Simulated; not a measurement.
# A ladder of settings on hcp Mg, size series (36 atoms), part 2 of 3

One fixed geometry of hcp Mg, size series (36 atoms) is solved on a ladder of settings. A setting counts as converged where the r.m.s. difference of forces stays under 1 % of the r.m.s. force.

Kohn-Sham DFT, PBE, PAW (set soft_2), plane waves.

So far. Step 4 (Accuracy low): Forces differ from the reference by 0.001 meV/Å r.m.s., 6.0e-4 % of their size. The change had no effect here: energy, forces and cycles are those of the reference. Step 5 (K-mesh 3×3×3): Forces differ from the reference by 9.7 meV/Å r.m.s., 8.4 % of their size, far over a tolerance of 1 %; the energy by -27 meV/atom. It took 95 s and 6 cycles; the reference's time can't be set against it, since the two runs asked for unlike analyses.

## 6. Functional BLYP

BLYP pairs Becke exchange with LYP correlation, a common choice for molecules and liquids; it tends to underbind solids.

This step: Kohn-Sham DFT, BLYP, PAW (set soft_2), plane waves.

File input.yaml:

```yaml
crystal:
  lattice:
    - [9.627, 0.0, 0.0]
    - [-4.8135, 8.33723, 0.0]
    - [0.0, 0.0, 10.422]
  atoms:
    [... the 36 atom lines of step 2 ...]
kpoints:
  mp_grid: { grid: [2, 2, 2] }
hamiltonian:
  xc: blyp
scf:
  occupations: { method: cold, width: 0.15 }
output:
  forces: true
  stress: true
  populations: intrinsic
  dos:
    method: { smearing: { sigma: 0.08 } }
    de: 0.1
    projected: { site_lists: { Mg: [Mg] } }
  eigenvalues: true
```

Command:

```
$ dft run input.yaml --threads 4 --pin off --max-ram 8192MiB --backend cpu --events-out ev --progress --plain --runs-dir out
```

Numbers of over 12 decimals in the logs are rounded to 6 here.

The log of the run:

```text
[...]
Crystal: 36 atoms, lattice volume = 836.496 Å³
Basis set: ecut = 420 eV, 16349 PW (Γ), exchange–correlation on 144×144×144 points (8 copies of the dense FFT grid, shifted against one another)
Bands: 216, of which v1, the nominal top of the filled ones, is band 180 counted from 1 (179 counted from 0)
Symmetry: 1 space group operations
[...]
k-points: 8
[...]
SCF iter   1: F=—  HF=-69362.049046 eV  |F-HF|=—  |Δ(HF+E_count)|=         —  Δρ=3.24e-3  dr2=1.25e-1  ethr=1.77e-3  ⟨swp⟩=9.1  Hψ=7063  notcnv=0
[...]
SCF iter   6: F=—  HF=-69362.065728 eV  |F-HF|=—  |Δ(HF+E_count)|=   3.65e-5  S|Δr|=    0.00e0  Δρ=6.74e-6  dr2=5.10e-7  ethr=6.37e-9  ⟨swp⟩=2.2  Hψ=2085  notcnv=0
SCF iter   7: F=-69362.065729 eV  HF=-69362.065729 eV  |F-HF|=3.84e-9  |Δ(HF+E_count)|=   2.36e-7  S|Δr|=    0.00e0  Δρ=1.83e-6  dr2=5.61e-8  ethr=2.78e-11  ⟨swp⟩=11.6  Hψ=7882  notcnv=0
SCF 1 converged in 7 iterations: F = -69362.065729 eV  dr2 = 5.61e-8
[...]
SCF converged after 7 iterations
[...]
Free energy (F): -69362.065729 eV
[...]
Internal energy: -69362.141958 eV  (E = F + TS)
E sigma→0 (E₀):  -69362.091138 eV
Entropy (-TS):   0.076229 eV (2.117 meV/atom)
Fermi energy:    5.884685 eV
[...]
Σ components = -69362.065729   (vs F -69362.065729, Δ=0.00e0)
--- Forces (eV/Å), atoms counted from 1 ---
  atom   1  Mg     0.08285806    -0.01953393    -0.14657544
  atom   2  Mg     0.13573626     0.12738175     0.09124395
  atom   3  Mg     0.01886902     0.05395120    -0.07379748
  atom   4  Mg    -0.11569015     0.07595529    -0.12455089
[...]
atom  36  Mg     0.03855185    -0.08929625     0.14591615
  max |Σ_I F_I| component: 3.15e-6 eV/Å
--- Stress (GPa, compression-positive) ---
        0.515034       0.015468       0.007645
        0.015468       0.597773      -0.020409
        0.007645      -0.020409       0.204375
  P = ⅓ Tr σ = 0.4391 GPa (4.391 kbar)
--- Band table (eV; the first three rows and the last of 8) ---
[...]
--- intrinsic populations: 36 sites ---
  site symbol       q [e]
     0     Mg      9.9487
     1     Mg      9.9484
     2     Mg      9.9388
[...]
35     Mg      9.9482
  spilling = 0.004848 (of n_electrons = 360.000000)
```

Elapsed: 30 s, on 4 threads of Arm Neoverse V2, shared host; peak memory 3.2 GiB; 1.9 min of CPU time.

Forces differ from the reference by 21 meV/Å r.m.s., 19 % of their size; the pressure by +0.71 GPa.

## 7. Dispersion D3(BJ)+ATM

Semilocal functionals miss long-range dispersion, so a term for it is added. Such a term doesn't depend on the density, so the levels stay.

This step: Kohn-Sham DFT, PBE+D3(BJ) with three-body term, PAW (set soft_2), plane waves.

Edit input.yaml of step 6 so:

```diff
@@ -10,3 +10,4 @@
 hamiltonian:
-  xc: blyp
+  xc: pbe
+  dispersion: d3bjatm
 scf:
@@ -16,3 +17,3 @@
   stress: true
-  populations: intrinsic
+  populations: true
   dos:
```

The log of the run:

```text
[...]
Crystal: 36 atoms, lattice volume = 836.496 Å³
Basis set: ecut = 420 eV, 16349 PW (Γ), exchange–correlation on 144×144×144 points (8 copies of the dense FFT grid, shifted against one another)
Bands: 216, of which v1, the nominal top of the filled ones, is band 180 counted from 1 (179 counted from 0)
Symmetry: 1 space group operations
[...]
k-points: 8
[...]
SCF iter   1: F=—  HF=-69264.920117 eV  |F-HF|=—  |Δ(HF+E_count)|=         —  Δρ=1.12e-3  dr2=2.00e-2  ethr=1.77e-3  ⟨swp⟩=8.8  Hψ=7020  notcnv=0
[...]
SCF iter   5: F=—  HF=-69264.919745 eV  |F-HF|=—  |Δ(HF+E_count)|=   5.33e-5  S|Δr|=    0.00e0  Δρ=7.06e-6  dr2=7.13e-7  ethr=7.70e-9  ⟨swp⟩=2.0  Hψ=1835  notcnv=0
SCF iter   6: F=-69264.919745 eV  HF=-69264.919745 eV  |F-HF|=2.16e-8  |Δ(HF+E_count)|=   1.51e-7  S|Δr|=    0.00e0  Δρ=2.03e-6  dr2=6.49e-8  ethr=2.78e-11  ⟨swp⟩=11.0  Hψ=7812  notcnv=0
SCF 1 converged in 6 iterations: F = -69264.919745 eV  dr2 = 6.49e-8
[...]
SCF converged after 6 iterations
[...]
Free energy (F): -69264.919745 eV
[...]
Internal energy: -69265.019661 eV  (E = F + TS)
E sigma→0 (E₀):  -69264.953050 eV
Entropy (-TS):   0.099916 eV (2.775 meV/atom)
Fermi energy:    5.409239 eV
[...]
Σ components = -69264.919745   (vs F -69264.919745, Δ=0.00e0)
--- Forces (eV/Å), atoms counted from 1 ---
  atom   1  Mg     0.09945527    -0.02429590    -0.17890328
  atom   2  Mg     0.15169222     0.13848977     0.10197727
  atom   3  Mg     0.03134430     0.06202135    -0.10115635
  atom   4  Mg    -0.11397363     0.08155195    -0.14487208
[...]
atom  36  Mg     0.03885706    -0.10864269     0.18582257
  max |Σ_I F_I| component: 4.11e-6 eV/Å
--- Stress (GPa, compression-positive) ---
       -2.081829       0.024048       0.009936
        0.024048      -2.004453      -0.019516
        0.009936      -0.019516      -1.865232
  P = ⅓ Tr σ = -1.9838 GPa (-19.838 kbar)
--- Band table (eV; the first three rows and the last of 8) ---
[...]
--- Löwdin populations: 36 sites ---
  site symbol       q [e]
     0     Mg      9.4442
     1     Mg      9.4408
     2     Mg      9.4423
[...]
35     Mg      9.4441
  spilling = 0.055755 (of n_electrons = 360.000000)
```

The job ended after 29 s (4 threads; peak memory 3.2 GiB).

Forces differ from the reference by 0.83 meV/Å r.m.s., 0.72 % of their size; the pressure by -1.7 GPa.

## 8. Own harder PAW set (620 eV)

The potentials are swapped, which tests an error that a higher cutoff doesn't remove. Both sets freeze the same number of core electrons. Besides, the cutoff goes from 420 to 620 eV.

This step: Kohn-Sham DFT, PBE, PAW (dft set), plane waves.

Edit input.yaml of step 7 so:

```diff
@@ -11,3 +11,3 @@
   xc: pbe
-  dispersion: d3bjatm
+  pseudopotentials: { kind: paw, source: dft }
 scf:
@@ -19,3 +19,3 @@
   dos:
-    method: { smearing: { sigma: 0.08 } }
+    method: { smearing: { sigma: 0.1 } }
     de: 0.1
```

The log of the run:

```text
[...]
Crystal: 36 atoms, lattice volume = 836.496 Å³
Basis set: ecut = 620 eV, 29293 PW (Γ), exchange–correlation on 160×160×180 points (8 copies of the dense FFT grid, shifted against one another)
Bands: 216, of which v1, the nominal top of the filled ones, is band 180 counted from 1 (179 counted from 0)
Symmetry: 1 space group operations
[...]
k-points: 8
[...]
SCF iter   1: F=—  HF=-69256.796116 eV  |F-HF|=—  |Δ(HF+E_count)|=         —  Δρ=1.35e-2  dr2=2.02e0  ethr=3.10e-3  ⟨swp⟩=9.8  Hψ=7269  notcnv=0
[...]
SCF iter   7: F=—  HF=-69256.545513 eV  |F-HF|=—  |Δ(HF+E_count)|=   4.46e-7  S|Δr|=    0.00e0  Δρ=3.56e-6  dr2=2.04e-7  ethr=1.08e-9  ⟨swp⟩=2.0  Hψ=1813  notcnv=0  defer=19
SCF iter   8: F=-69256.545513 eV  HF=-69256.545513 eV  |F-HF|=2.90e-9  |Δ(HF+E_count)|=   2.89e-8  S|Δr|=    0.00e0  Δρ=5.34e-7  dr2=4.85e-9  ethr=2.78e-11  ⟨swp⟩=10.8  Hψ=7532  notcnv=0
SCF 1 converged in 8 iterations: F = -69256.545513 eV  dr2 = 4.85e-9
[...]
SCF converged after 8 iterations
[...]
Free energy (F): -69256.545513 eV
[...]
Internal energy: -69256.645369 eV  (E = F + TS)
E sigma→0 (E₀):  -69256.578799 eV
Entropy (-TS):   0.099856 eV (2.774 meV/atom)
Fermi energy:    5.372716 eV
[...]
Σ components = -69256.545513   (vs F -69256.545513, Δ=0.00e0)
--- Forces (eV/Å), atoms counted from 1 ---
  atom   1  Mg     0.09925937    -0.02348898    -0.17902836
  atom   2  Mg     0.15167423     0.13796466     0.10186556
  atom   3  Mg     0.03087065     0.06205293    -0.10025844
  atom   4  Mg    -0.11399349     0.08152517    -0.14479774
[...]
atom  36  Mg     0.03934038    -0.10780753     0.18588279
  max |Σ_I F_I| component: 5.33e-6 eV/Å
--- Stress (GPa, compression-positive) ---
       -0.386265       0.024075       0.009910
        0.024075      -0.308514      -0.019703
        0.009910      -0.019703      -0.172351
  P = ⅓ Tr σ = -0.2890 GPa (-2.890 kbar)
--- Band table (eV; the first three rows and the last of 8) ---
[...]
--- Löwdin populations: 36 sites ---
  site symbol       q [e]
     0     Mg      9.4352
     1     Mg      9.4318
     2     Mg      9.4334
[...]
35     Mg      9.4352
  spilling = 0.056653 (of n_electrons = 360.000000)
```

Run time: 70 s. Hardware: 4 threads; peak memory 6.3 GiB.

Keys that differ from the reference: hamiltonian.pseudopotentials.kind = "paw" and hamiltonian.pseudopotentials.source = "dft".

Forces differ from the reference by 0.10 meV/Å r.m.s., 0.091 % of their size. It took 70 s and 8 cycles; the reference's time can't be set against it, since the two runs asked for unlike analyses.

## 9. Cutoff 500 eV

The basis is enlarged, to see how much basis error the reference still holds. It goes from 420 to 500 eV.

This step: Kohn-Sham DFT, PBE, PAW (set soft_2), plane waves.

input.yaml, the sections that differ from step 8:

```yaml
hamiltonian:
  xc: pbe
output:
  forces: true
  stress: true
  populations: true
  dos:
    method: { smearing: { sigma: 0.15 } }
    de: 0.1
    projected: { site_lists: { Mg: [Mg] } }
  eigenvalues: true
basis:
  ecutwfc: "500 eV"
# crystal, kpoints, scf: as in step 8
```

The log of the run:

```text
[...]
Crystal: 36 atoms, lattice volume = 836.496 Å³
Basis set: ecut = 500 eV, 21225 PW (Γ), exchange–correlation on 144×144×160 points (8 copies of the dense FFT grid, shifted against one another)
Bands: 216, of which v1, the nominal top of the filled ones, is band 180 counted from 1 (179 counted from 0)
Symmetry: 1 space group operations
[...]
k-points: 8
[...]
SCF iter   1: F=—  HF=-69255.394374 eV  |F-HF|=—  |Δ(HF+E_count)|=         —  Δρ=1.12e-3  dr2=2.00e-2  ethr=1.77e-3  ⟨swp⟩=8.6  Hψ=6754  notcnv=0
[...]
SCF iter   5: F=—  HF=-69255.394989 eV  |F-HF|=—  |Δ(HF+E_count)|=   2.39e-4  S|Δr|=    0.00e0  Δρ=6.92e-6  dr2=8.20e-7  ethr=7.12e-9  ⟨swp⟩=2.0  Hψ=1815  notcnv=0
SCF iter   6: F=-69255.394989 eV  HF=-69255.394989 eV  |F-HF|=2.87e-8  |Δ(HF+E_count)|=   1.53e-7  S|Δr|=    0.00e0  Δρ=1.95e-6  dr2=6.48e-8  ethr=2.78e-11  ⟨swp⟩=10.9  Hψ=7778  notcnv=0
SCF 1 converged in 6 iterations: F = -69255.394989 eV  dr2 = 6.48e-8
[...]
SCF converged after 6 iterations
[...]
Free energy (F): -69255.394989 eV
[...]
Internal energy: -69255.494913 eV  (E = F + TS)
E sigma→0 (E₀):  -69255.428297 eV
Entropy (-TS):   0.099925 eV (2.776 meV/atom)
Fermi energy:    5.409131 eV
[...]
Σ components = -69255.394989   (vs F -69255.394989, Δ=0.00e0)
--- Forces (eV/Å), atoms counted from 1 ---
  atom   1  Mg     0.09934100    -0.02348975    -0.17917305
  atom   2  Mg     0.15179072     0.13801622     0.10193808
  atom   3  Mg     0.03092796     0.06210932    -0.10034505
  atom   4  Mg    -0.11399215     0.08156410    -0.14490359
[...]
atom  36  Mg     0.03933574    -0.10788531     0.18605740
  max |Σ_I F_I| component: 2.39e-6 eV/Å
--- Stress (GPa, compression-positive) ---
       -0.367858       0.024098       0.009918
        0.024098      -0.290139      -0.019701
        0.009918      -0.019701      -0.152591
  P = ⅓ Tr σ = -0.2702 GPa (-2.702 kbar)
--- Band table (eV; the first three rows and the last of 8) ---
[...]
--- Löwdin populations: 36 sites ---
  site symbol       q [e]
     0     Mg      9.4443
     1     Mg      9.4408
     2     Mg      9.4424
[...]
35     Mg      9.4441
  spilling = 0.055750 (of n_electrons = 360.000000)
```

Run time: 36 s. Hardware: 4 threads; peak memory 4 GiB.

Forces differ from the reference by 0.006 meV/Å r.m.s., 0.0048 % of their size, well within a tolerance of 1 %; the energy by -0.16 meV/atom.

## 10. Functional PBEsol

PBEsol restores the gradient expansion of exchange for slowly varying densities and usually gives shorter bonds in solids than PBE.

This step: Kohn-Sham DFT, PBEsol, PAW (set soft_2), plane waves.

input.yaml, the sections that differ from step 9:

```yaml
hamiltonian:
  xc: pbesol
output:
  forces: true
  stress: true
  populations: intrinsic
  dos:
    method: { smearing: { sigma: 0.08 } }
    de: 0.1
    projected: { site_lists: { Mg: [Mg] } }
  eigenvalues: true
# crystal, kpoints, scf: as in step 9
# basis: removed
```

The log of the run:

```text
[...]
Crystal: 36 atoms, lattice volume = 836.496 Å³
Basis set: ecut = 420 eV, 16349 PW (Γ), exchange–correlation on 144×144×144 points (8 copies of the dense FFT grid, shifted against one another)
Bands: 216, of which v1, the nominal top of the filled ones, is band 180 counted from 1 (179 counted from 0)
Symmetry: 1 space group operations
[...]
k-points: 8
[...]
SCF iter   1: F=—  HF=-68832.275942 eV  |F-HF|=—  |Δ(HF+E_count)|=         —  Δρ=2.14e-3  dr2=2.91e-2  ethr=1.77e-3  ⟨swp⟩=8.5  Hψ=6716  notcnv=0
[...]
SCF iter   5: F=—  HF=-68832.259864 eV  |F-HF|=—  |Δ(HF+E_count)|=   4.14e-5  S|Δr|=    0.00e0  Δρ=8.43e-6  dr2=1.12e-6  ethr=5.06e-9  ⟨swp⟩=2.0  Hψ=1845  notcnv=0
SCF iter   6: F=-68832.259863 eV  HF=-68832.259863 eV  |F-HF|=1.99e-8  |Δ(HF+E_count)|=   9.92e-8  S|Δr|=    0.00e0  Δρ=1.74e-6  dr2=3.48e-8  ethr=2.78e-11  ⟨swp⟩=11.4  Hψ=7928  notcnv=0
SCF 1 converged in 6 iterations: F = -68832.259863 eV  dr2 = 3.48e-8
[...]
SCF converged after 6 iterations
[...]
Free energy (F): -68832.259863 eV
[...]
Internal energy: -68832.359728 eV  (E = F + TS)
E sigma→0 (E₀):  -68832.293151 eV
Entropy (-TS):   0.099864 eV (2.774 meV/atom)
Fermi energy:    5.363484 eV
[...]
Σ components = -68832.259863   (vs F -68832.259863, Δ=0.00e0)
--- Forces (eV/Å), atoms counted from 1 ---
  atom   1  Mg     0.09777775    -0.02317606    -0.17552781
  atom   2  Mg     0.14750961     0.13497008     0.10065502
  atom   3  Mg     0.03041084     0.05989824    -0.10008501
  atom   4  Mg    -0.11195504     0.07974476    -0.14305232
[...]
atom  36  Mg     0.03865213    -0.10611621     0.18364629
  max |Σ_I F_I| component: 2.98e-6 eV/Å
--- Stress (GPa, compression-positive) ---
       -1.049451       0.024143       0.009916
        0.024143      -0.972279      -0.019580
        0.009916      -0.019580      -0.802289
  P = ⅓ Tr σ = -0.9413 GPa (-9.413 kbar)
--- Band table (eV; the first three rows and the last of 8) ---
[...]
--- intrinsic populations: 36 sites ---
  site symbol       q [e]
     0     Mg      9.9484
     1     Mg      9.9476
     2     Mg      9.9397
[...]
35     Mg      9.9475
  spilling = 0.004883 (of n_electrons = 360.000000)
```

Run time: 29 s. Hardware: 4 threads; peak memory 3.2 GiB.

Forces differ from the reference by 2.0 meV/Å r.m.s., 1.7 % of their size; the pressure by -0.67 GPa.

## 11. What each setting buys

Each row is set against the plane-wave reference (Kohn-Sham DFT, PBE, PAW (set soft_2), plane waves; r.m.s. force component 0.116 eV/Å). Energies are set beside the reference only for runs with its functional, potentials and electron count. The program adds a Pulay correction for the finite basis to its stress, so pressure follows the cutoff otherwise than in a code without one. Times are for 4 threads of Arm Neoverse V2, shared host. The reference's time includes grids, which some other runs skip.

| run | Δ force, r.m.s. (meV/Å) | share of r.m.s. force (%) | Δ energy (meV/atom) | Δ pressure (GPa) | cycles | time | host memory (GiB) |
| --- | --- | --- | --- | --- | --- | --- | --- |
| reference | - | - | - | - | 6 | 31 s | 3.2 |
| Γ point alone | 56.9 | 49.1 | 315 | 0.622 | 8 | 4.2 s | 0.85 |
| accuracy low | 0.001 | 6.0e-4 | 0 | 0 | 6 | 29 s | 3.2 |
| k-mesh 3×3×3 | 9.72 | 8.39 | -27.4 | 0.0173 | 6 | 95 s | 4.1 |
| functional BLYP | 21.4 | 18.5 | - | 0.708 | 7 | 30 s | 3.2 |
| dispersion D3(BJ)+ATM | 0.831 | 0.717 | - | -1.71 | 6 | 29 s | 3.2 |
| own harder PAW set (620 eV) | 0.105 | 0.091 | - | -0.0198 | 8 | 70 s | 6.3 |
| cutoff 500 eV | 0.006 | 0.0048 | -0.158 | -0.001 | 6 | 36 s | 4.0 |
| functional PBEsol | 2.02 | 1.75 | - | -0.672 | 6 | 29 s | 3.2 |

## 12. What the reference run shows

The comparisons rest on this run, so its electronic structure is set out here.

Length of the force by element:

| element | coordination | atoms | mean length of the force (eV/Å) | spread | least | most |
| --- | --- | --- | --- | --- | --- | --- |
| Mg | all | 36 | 0.189 | 0.0666 | 0.0566 | 0.314 |

[end of part 2 of 3]

[Logs are printed without paths, hosts, clocks, repeated set-up lines and the standing remarks that a program may print on its own settings, such as how far it seeks lower states.]

[Hosts, paths, dates, database ids (printed as entryN), source tags and the programs' standing remarks are cut or masked in the printed files.]
